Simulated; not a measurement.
# Is the response still linear at 0.25 V/Å? H-CC-Cl chair monolayer

The dipole of a slab grows in proportion to a weak field along its normal. Does the weak-field slope carry to a strong field?

How it was computed: unnamed code, plane waves with PAW datasets (the program's set soft_2), LDA; atoms held at their relaxed places, 18 Å of vacuum, dipole correction, cell area 6.35 Å², 24×24 k-points, smearing 0.02585 eV. Without field the slab has a gap of 0.13 eV.

| run | field (V/Å) | dipole (e·Å) |
| --- | --- | --- |
| run 1 | −0.03 | 0.06501 |
| run 2 | 0.00 | 0.07128 |
| run 3 | 0.03 | 0.07668 |
| run 4 | 0.25 | ? |

Q: Estimate the withheld value from the rows shown.

A least-squares line through the 3 rows shown has slope 0.194500 and intercept 0.070990; no row lies more than 0.00029 e·Å off it. A perfect conductor with that slope would be 180.95 × 0.19450 / 6.35 = 5.54 Å thick. At 0.25 it gives 0.194500 × 0.25 + 0.070990 = 0.11962 e·Å, beyond the rows fitted. Rounding and scatter of the rows alone allow about ±0.00242 e·Å there.

The run itself gives 0.11171 e·Å: a miss of −0.00791 e·Å. That is 16.4 % of the induced dipole, a departure from the straight line; meanwhile the gap has gone from 0.13 eV to 0.41 eV.

Caveats: Ions are held, so this is the electronic response. Of the series that stay linear within 1 %, this collection keeps about one in seven, and it keeps all that bend. With a small gap or none the response hangs on mesh and smearing, which were not varied here.

Wall times in the study that this comes from, which may hold more runs than are used here (LDA, HC2Cl, 4 atoms, cutoff 420 eV), all on 2 threads of Intel Xeon Platinum 8488C (Sapphire Rapids), shared host:

| run | k-mesh | runs | wall time |
| --- | --- | --- | --- |
| cell relaxation | 18×18×1 | 1 | 49 s |
| SCF, bands and DOS | 24×24×1 | 2 | 27 to 32 s each |
| SCF and bands | 24×24×1 | 4 | 8.2 to 8.7 s each |
| relaxation of atoms | 18×18×1 | 2 | 8.1 to 8.4 s each |
